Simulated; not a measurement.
# Simulated STM of Pd(331), part 3 of 3

What would an STM show on Pd(331) at several biases?

Plane-wave DFT, PBE, built-in PAW (the session's first sound run).

So far, work function, upper face (eV): step 2 (relaxation) 4.91.

## (3) Images and spectra (continued)

Level of this step: plane-wave DFT, PBE, built-in PAW; Tersoff-Hamann images.

Band density in the cb plane at fractional x = 0.106, with atoms of Pd within 0.2 Å of it.

Values in Å⁻³, 9 rows by 16 columns, each cell a mean:
```
0.0 0.1 0.2 0.1 0.1 0.0 0.2 0.1 0.0 0.0 0.2 0.4 0.1 0.0 0.0 0.0
0.0 0.0 0.0 0.2 0.2 0.0 0.1 0.1 0.3 0.1 0.6 1.0 0.1 0.0 0.0 0.0
0.0 0.0 0.0 0.1 0.1 0.1 0.1 0.1 0.6 0.1 0.2 0.4 0.1 0.0 0.0 0.0
0.0 0.0 0.1 0.1 0.0 0.3 0.2 0.1 0.2 0.1 0.1 0.1 0.0 0.0 0.0 0.0
0.0 0.0 0.1 0.1 0.0 0.1 0.1 0.2 0.1 0.5 1.3 0.2 0.0 0.0 0.0 0.0
0.0 0.0 0.1 0.1 0.2 0.1 0.2 1.4 0.4 0.5 1.6 0.2 0.0 0.0 0.0 0.0
0.0 0.2 0.4 0.1 1.2 0.9 0.2 1.4 0.4 0.1 0.3 0.1 0.0 0.0 0.0 0.0
0.0 1.1 2.1 0.2 1.1 0.8 0.1 0.2 0.1 0.0 0.0 0.0 0.0 0.0 0.0 0.0
0.0 0.9 1.5 0.1 0.2 0.1 0.1 0.0 0.0 0.1 0.0 0.0 0.0 0.0 0.0 0.0
```
Columns run along c (16.0 Å, from fractional 0.25 to 0.87 of the cell), rows up along b (6.2 Å). Atoms in or near the plane, at fractional coordinates: Pd at (0.33, 0.11), Pd at (0.43, 0.21), Pd at (0.54, 0.32).

By hand: a state at energy E under a flat barrier decays with κ = 0.512 √(barrier in eV) Å⁻¹. For the window at +0.3 V the mean barrier is 4.93 − (+0.15) = 4.78 eV, so κ = 1.12 Å⁻¹ for states at the zone centre; the fit gives 1.23 Å⁻¹. It is larger, as for states with momentum along the surface, which decay faster.

Over the biases and setpoints the corrugation runs from 0.53 to 1.2 Å.

## (4) Varying the input

A run with a changed input: it repeats the earlier run that gave the images with kpoints.mp_grid.grid from [22, 10, 1] to [6, 3, 1]; its output block differs too.

input.yaml reads:

```yaml
crystal:
  lattice:
    - [2.75064538, 0.0, 0.0]
    - [-1.37532269, 5.99489262, 0.0]
    - [0.0, 0.0, 25.9242720476]
  atoms:
    - { symbol: Pd, position: [0.05263158, 0.10526316, 0.327878059] }
    - { symbol: Pd, position: [0.736842105, 0.47368421, 0.3623024472] }
    - { symbol: Pd, position: [0.42105263, 0.84210526, 0.3967268354] }
    - { symbol: Pd, position: [0.1060144802, 0.2120967174, 0.4332341149] }
    - { symbol: Pd, position: [0.7925330259, 0.5847078424, 0.4684521048] }
    - { symbol: Pd, position: [0.4772557845, 0.9538834901, 0.5039140723] }
    - { symbol: Pd, position: [0.1612885707, 0.3215976951, 0.5392704167] }
    - { symbol: Pd, position: [0.847597516, 0.6938730468, 0.5740168541] }
    - { symbol: Pd, position: [0.5345721773, 0.0678345654, 0.6117612753] }
    - { symbol: Pd, position: [0.2145527901, 0.4279450473, 0.6459017831] }
    - { symbol: Pd, position: [0.8979865697, 0.7951598091, 0.6770359048] }
kpoints:
  mp_grid: { grid: [6, 3, 1] }
hamiltonian:
  xc: pbe
scf:
  occupations: { method: fermi_dirac, width: 0.05 }
  convergence: { dr2_threshold: 1.0e-09 }
  n_extra_bands: 23
efield:
  axis: 3
  dipole_correction: true
  ramp_position: 0.97
  ramp_width: 0.06
output:
  band_densities: [{ e_range: [-1.0, 0] }, { e_range: [0, 1.0] }]
  write_potential: true
  write_density: true
  volumetric_format: npy
```

Command:

```sh
> dft run input.yaml --threads 4 --pin off --max-ram 6144MiB --backend cpu --events-out ev --progress --plain --runs-dir out
```

Numbers of over 12 decimals in the logs are rounded to 6 here.

Output:

```text
[...]
Crystal: 11 atoms, lattice volume = 427.487 Å³
Basis set: ecut = 420 eV, 8375 PW (Γ)
Bands: 122, of which v1, the nominal top of the filled ones, is band 99 counted from 1 (98 counted from 0)
Symmetry: 1 space group operations
[...]
k-points: 10 of 18 (time reversal used)
[...]
SCF iter   1: F=—  HF=-76698.308957 eV  |F-HF|=—  |Δ(HF+E_count)|=         —  Δρ=1.21e-2  dr2=4.21e0  ethr=1.77e-3  p=-0.003 e·Å  D=-1.44e-3 V/Å  ΔV_dip=0.04 eV  dr2_dipole=2.92e-2  V_vac-E_F(+/−)=4.69/4.65 eV  ⟨swp⟩=7.7  Hψ=5285  notcnv=0  defer=47
[...]
SCF iter  15: F=-76698.233470 eV  HF=-76698.233470 eV  |F-HF|=2.91e-10  |Δ(HF+E_count)|=  5.82e-10  Δρ=1.56e-7  dr2=2.65e-10  ethr=1.00e-12  p=-0.001 e·Å  D=-4.34e-4 V/Å  ΔV_dip=0.01 eV  dr2_dipole=8.64e-12  V_vac-E_F(+/−)=4.91/4.90 eV  ⟨swp⟩=14.1  Hψ=4734  notcnv=0
SCF 1 converged in 15 iterations: F = -76698.233470 eV  dr2 = 2.65e-10
[...]
SCF converged after 15 iterations
Free energy (F): -76698.233470 eV
[...]
Internal energy: -76698.044044 eV  (E = F + TS)
E sigma→0 (E₀):  -76698.138757 eV
Entropy (-TS):   -0.189426 eV (-17.221 meV/atom)
Fermi energy:    4.448654 eV
Dipole field:    D = -0.000431 V/Å  (p = -0.001019 e·Å, saw-weighted, corrected)
Work function:   Φ+ = 4.9139 eV   Φ− = 4.9027 eV
[...]
--- Band table (eV; the first three rows and the last of 10) ---
  k-point 0: bands = [... 95 lower, 4.1457, 4.2919, 4.3888, 4.4403, 4.4776, 4.5685, 4.5911, 4.5941, ... 19 higher]
  k-point 1: bands = [... 95 lower, 4.0471, 4.0555, 4.2115, 4.2636, 4.3212, 4.4276, 4.4574, 4.6152, ... 19 higher]
  k-point 2: bands = [... 95 lower, 4.0573, 4.0799, 4.1030, 4.1777, 4.2642, 4.3141, 4.3867, 5.2549, ... 19 higher]
  k-point 9: bands = [... 95 lower, 4.5663, 4.5915, 4.6234, 4.6440, 6.6273, 6.8269, 6.9960, 7.3799, ... 19 higher]
--- Band densities, each state counted as filled ---
  window                                       electrons  max residual (eV)  cut levels
  e_range: [-1, 0]                             26.555556             4.1e-6           0
  e_range: [0, 1]                               7.666667             3.8e-4           0
```

It took 43 s on 4 threads of Arm Neoverse N1, shared host; peak memory 1.4 GiB; 2.8 min of CPU time.

```
                                    quantity   this run  earlier run  difference
              work function, upper face (eV)      4.914        4.934      -0.020
               dipole along the normal (e·Å)  -0.001019    -0.001205      1.9e-4
                decay constant at -1 V (Å⁻¹)      1.273        1.271      0.0018
corrugation at -1 V, setpoint from 2.5 Å (Å)      1.015        1.026      -0.011
                decay constant at +1 V (Å⁻¹)      1.104        1.100      0.0035
corrugation at +1 V, setpoint from 2.5 Å (Å)     0.8708       0.9586      -0.088
```

What moves beyond 0.01 in its unit (for the dipole 0.5 % and 5e-5 e·Å, for corrugations under 0.1 Å a tenth of their size): corrugation at +1 V, setpoint from 2.5 Å (-0.0878 Å), dipole along the normal (+0.000185 e·Å), work function, upper face (-0.0202 eV) and corrugation at -1 V, setpoint from 2.5 Å (-0.011 Å).

The change shows in the results, which are not taken further.

## (5) Varying the input

An input spoilt on purpose, to show how the run answers: it repeats the earlier run that gave the images with efield.amplitude to 5.0, and scf.max_iter set to 100; its output block differs too.

Edit input.yaml of step 4 so:

```diff
@@ -18,3 +18,3 @@
 kpoints:
-  mp_grid: { grid: [6, 3, 1] }
+  mp_grid: { grid: [22, 10, 1] }
 hamiltonian:
@@ -25,2 +25,3 @@
   n_extra_bands: 23
+  max_iter: 100
 efield:
@@ -30,2 +31,3 @@
   ramp_width: 0.06
+  amplitude: 5.0
 output:
```

Output:

```text
scf.n_extra_bands = 23 over 99 filled bands (N_el = 198.0): the run solves 122 bands
Engine: dft, aarch64-unknown-linux-gnu
Pseudopotentials: kind: paw
Pseudopotential: Pd, paw, valence charge 18, recommended cutoff 420 eV (normal), Pd.paw
Functional definition: PBE
  parameter kappa = 0.804
  parameter beta = 0.066725
  exchange = pbe_x(kappa = kappa, mu = beta*pi^2/3)
  correlation = pbe_c(beta = beta)
Crystal: 11 atoms, lattice volume = 427.487 Å³
Basis set: ecut = 420 eV, 8375 PW (Γ)
Bands: 122, of which v1, the nominal top of the filled ones, is band 99 counted from 1 (98 counted from 0)
Symmetry: 1 space group operations
Space group: P1 (ITA 1), of the structure as read, at distance tolerance 7.5e-5 Å
k-points: 112 of 220 (time reversal used)
Non-local potential: Pd, projectors of the file, l = 0: 2, l = 1: 2, l = 2: 2, l = 3: 1
PAW form: soft (Blöchl's): semilocal exchange-correlation on the pseudo side does not see the compensation charge
PAW one-centre angular grid: Pd, 590 points (default); XC on 64 Gauss nodes
Initial density: superposition of atomic densities (neutral atoms: chi_scale 0, normalization atom, screened)
Initial wavefunctions: pseudopotential atomic-orbital guess
Functional: x = pbe(κ = 0.804, μ = 0.219515), c = pbe(β = 0.066725)
SCF iter   1: F=—  HF=-76727.902298 eV  |F-HF|=—  |Δ(HF+E_count)|=         —  Δρ=1.35e-1  dr2=7.07e2  ethr=3.10e-3  p=5.793 e·Å  D=2.45e0 V/Å  ΔV_dip=-63.57 eV  dr2_dipole=2.89e2  V_vac-E_F(+/−)=34.01/0.80 eV  ⟨swp⟩=14.1  Hψ=100042  notcnv=0  defer=875
efield: sawtooth ramp at fractional position 0.9700 (set: `efield.ramp_position`, or a place that a band, a saddle search or an elastic batch's reference lends), width 0.0600; the density the first Hamiltonian is built on has a dipole p = 5.793 e·Å; the dipole correction subtracts the counter field D = 2.45e0 V/Å, which shifts the + side's vacuum level by -63.57 eV against the − side's; the planar-averaged density in the ramp window peaks in size at 2.2e-2 e/Å³
preconditioner: auto → LDOS  [metal: Δε(μ)=0.004 eV  Ē_g=7.803 eV  σ=0.050 eV  W_gap=0.02  n_scr=90 (ndim 8)  ℏωp=18.8 eV  f_vac=0.575  D(μ)=11.85/eV (n_scr^D=66)  β→1.0]
SCF iter   2: F=—  HF=-76728.294122 eV  |F-HF|=—  |Δ(HF+E_count)|=   3.92e-1  Δρ=1.25e-1  dr2=1.87e2  ethr=3.10e-3  p=5.400 e·Å  D=2.29e0 V/Å  ΔV_dip=-59.25 eV  dr2_dipole=5.00e1  V_vac-E_F(+/−)=34.98/-1.79 eV  ⟨swp⟩=5.1  Hψ=39095  notcnv=0  defer=1271
SCF iter   3: F=—  HF=-76715.473449 eV  |F-HF|=—  |Δ(HF+E_count)|=    1.28e1  Δρ=5.47e-2  dr2=5.59e1  ethr=3.10e-3  p=5.521 e·Å  D=2.34e0 V/Å  ΔV_dip=-60.59 eV  dr2_dipole=1.35e1  V_vac-E_F(+/−)=35.13/-0.52 eV  ⟨swp⟩=3.9  Hψ=35866  notcnv=0  defer=1376
SCF iter   4: F=—  HF=-76711.983707 eV  |F-HF|=—  |Δ(HF+E_count)|=    3.49e0  Δρ=2.03e-2  dr2=1.43e1  ethr=3.10e-3  p=5.481 e·Å  D=2.32e0 V/Å  ΔV_dip=-60.15 eV  dr2_dipole=4.91e0  V_vac-E_F(+/−)=35.35/-0.72 eV  ⟨swp⟩=2.8  Hψ=29968  notcnv=0  defer=1290
SCF iter   5: F=—  HF=-76711.527229 eV  |F-HF|=—  |Δ(HF+E_count)|=   4.56e-1  Δρ=1.12e-2  dr2=2.08e0  ethr=3.10e-3  p=5.420 e·Å  D=2.29e0 V/Å  ΔV_dip=-59.48 eV  dr2_dipole=5.40e-1  V_vac-E_F(+/−)=35.52/-1.06 eV  ⟨swp⟩=2.8  Hψ=23041  notcnv=0  defer=1316
SCF iter   6: F=—  HF=-76711.617383 eV  |F-HF|=—  |Δ(HF+E_count)|=   9.02e-2  Δρ=2.29e-2  dr2=2.05e1  ethr=1.05e-3  p=5.387 e·Å  D=2.28e0 V/Å  ΔV_dip=-59.11 eV  dr2_dipole=7.49e0  V_vac-E_F(+/−)=35.44/-1.38 eV  ⟨swp⟩=2.5  Hψ=15462  notcnv=0  defer=1318  recentre
SCF iter   7: F=—  HF=-76711.484400 eV  |F-HF|=—  |Δ(HF+E_count)|=   1.33e-1  Δρ=8.78e-3  dr2=2.44e0  ethr=1.05e-3  p=5.390 e·Å  D=2.28e0 V/Å  ΔV_dip=-59.15 eV  dr2_dipole=9.87e-1  V_vac-E_F(+/−)=35.52/-1.28 eV  ⟨swp⟩=2.2  Hψ=14929  notcnv=0  defer=1320
SCF iter   8: F=—  HF=-76711.452143 eV  |F-HF|=—  |Δ(HF+E_count)|=   3.23e-2  Δρ=3.31e-3  dr2=2.58e-1  ethr=1.05e-3  p=5.385 e·Å  D=2.28e0 V/Å  ΔV_dip=-59.09 eV  dr2_dipole=1.05e-1  V_vac-E_F(+/−)=35.51/-1.32 eV  ⟨swp⟩=1.2  Hψ=15455  notcnv=0  defer=1319
SCF iter   9: F=—  HF=-76711.451727 eV  |F-HF|=—  |Δ(HF+E_count)|=   4.16e-4  Δρ=2.94e-3  dr2=2.25e-1  ethr=1.30e-4  p=5.382 e·Å  D=2.28e0 V/Å  ΔV_dip=-59.06 eV  dr2_dipole=7.92e-2  V_vac-E_F(+/−)=35.51/-1.32 eV  ⟨swp⟩=2.2  Hψ=14541  notcnv=0  defer=1338
SCF iter  10: F=—  HF=-76711.449553 eV  |F-HF|=—  |Δ(HF+E_count)|=   2.17e-3  Δρ=1.03e-3  dr2=2.12e-2  ethr=1.14e-4  p=5.383 e·Å  D=2.28e0 V/Å  ΔV_dip=-59.07 eV  dr2_dipole=6.60e-3  V_vac-E_F(+/−)=35.51/-1.32 eV  ⟨swp⟩=1.1  Hψ=12451  notcnv=0  defer=1338
[...]
SCF iter  17: F=—  HF=-76711.450184 eV  |F-HF|=—  |Δ(HF+E_count)|=   5.24e-8  Δρ=2.63e-6  dr2=4.22e-8  ethr=2.04e-10  p=5.385 e·Å  D=2.28e0 V/Å  ΔV_dip=-59.09 eV  dr2_dipole=3.84e-11  V_vac-E_F(+/−)=35.50/-1.31 eV  ⟨swp⟩=3.2  Hψ=25256  notcnv=0  defer=1340
SCF iter  18: F=—  HF=-76711.450184 eV  |F-HF|=—  |Δ(HF+E_count)|=   2.49e-8  Δρ=1.37e-6  dr2=1.83e-8  ethr=2.13e-11  p=5.385 e·Å  D=2.28e0 V/Å  ΔV_dip=-59.09 eV  dr2_dipole=9.51e-12  V_vac-E_F(+/−)=35.50/-1.31 eV  ⟨swp⟩=3.0  Hψ=24575  notcnv=0  defer=1340
SCF iter  19: F=—  HF=-76711.450184 eV  |F-HF|=—  |Δ(HF+E_count)|=   3.64e-9  Δρ=7.83e-7  dr2=5.82e-9  ethr=9.22e-12  p=5.385 e·Å  D=2.28e0 V/Å  ΔV_dip=-59.09 eV  dr2_dipole=4.91e-11  V_vac-E_F(+/−)=35.50/-1.31 eV  ⟨swp⟩=2.8  Hψ=22279  notcnv=0  defer=1340
SCF iter  20: F=—  HF=-76711.450184 eV  |F-HF|=—  |Δ(HF+E_count)|=  8.73e-10  Δρ=3.33e-7  dr2=1.55e-9  ethr=2.94e-12  p=5.385 e·Å  D=2.28e0 V/Å  ΔV_dip=-59.09 eV  dr2_dipole=2.03e-11  V_vac-E_F(+/−)=35.50/-1.31 eV  ⟨swp⟩=3.5  Hψ=23693  notcnv=0  defer=1340
```

Wall time 10 min (4 threads); peak memory 3.8 GiB.

Residual by cycle:

cycle, log10 residual and a bar from the least value:
```
        1        2.8 ##############################
        3        1.7 ###########################
        4        1.2 ##########################
        6        1.3 ##########################
        8       -0.6 #####################
       10       -1.7 ##################
       11       -2.6 ################
       13       -4.3 ############
       15       -5.5 #########
       17       -7.4 ####
       18       -7.7 ###
       20       -8.8
```

The run was cut off at its time limit.

After 20 cycles the residual stands at 1.6e-9.

The fault put into the input: a field far too strong.

## (6) What came out

```json
{"work function": "4.93 eV", "filled states, sample bias -0.3 V, setpoint the mean density at 2.5 Å": "corrugation 1.2 Å, highest over Pd", "filled states, sample bias -0.3 V, setpoint the mean density at 4 Å": "corrugation 0.69 Å, highest over Pd", "filled states, sample bias -1 V, setpoint the mean density at 2.5 Å": "corrugation 1.0 Å, highest over Pd", "filled states, sample bias -1 V, setpoint the mean density at 4 Å": "corrugation 0.59 Å, highest over Pd", "filled states, sample bias -2 V, setpoint the mean density at 2.5 Å": "corrugation 0.93 Å, highest over Pd", "filled states, sample bias -2 V, setpoint the mean density at 4 Å": "corrugation 0.56 Å, highest over Pd", "empty states, sample bias +0.3 V, setpoint the mean density at 2.5 Å": "corrugation 1.1 Å, highest over Pd", "empty states, sample bias +0.3 V, setpoint the mean density at 4 Å": "corrugation 0.70 Å, highest over Pd", "empty states, sample bias +1 V, setpoint the mean density at 2.5 Å": "corrugation 0.96 Å, highest over Pd", "empty states, sample bias +1 V, setpoint the mean density at 4 Å": "corrugation 0.53 Å, highest over Pd", "empty states, sample bias +2 V, setpoint the mean density at 2.5 Å": "corrugation 0.98 Å, highest over Pd", "empty states, sample bias +2 V, setpoint the mean density at 4 Å": "corrugation 0.57 Å, highest over Pd"}
```

The bright spots lie over Pd in the filled states and over Pd in the empty states, with corrugations from 0.53 to 1.2 Å. Between 3 and 5 Å the density falls as exp(−2κz) with κ from 0.99 to 1.30 Å⁻¹, so the current drops by a factor of 7.3 to 13 per ångström. On this stepped face the corrugation is mostly the profile of the step. The Tersoff-Hamann model takes an s-wave tip and leaves out forces between tip and sample. Images nearer than 3 Å are at the edge of what it can describe. The in-plane cell was held at the value typed in, not relaxed. Spin-orbit coupling is left out, which matters for the bands of elements this heavy.

[Logs are printed without paths, hosts, clocks, repeated set-up lines and the standing remarks that a program may print on its own settings, such as how far it seeks lower states.]

[Hosts, paths, dates, database ids (printed as entryN), source tags and the programs' standing remarks are cut or masked in the printed files.]
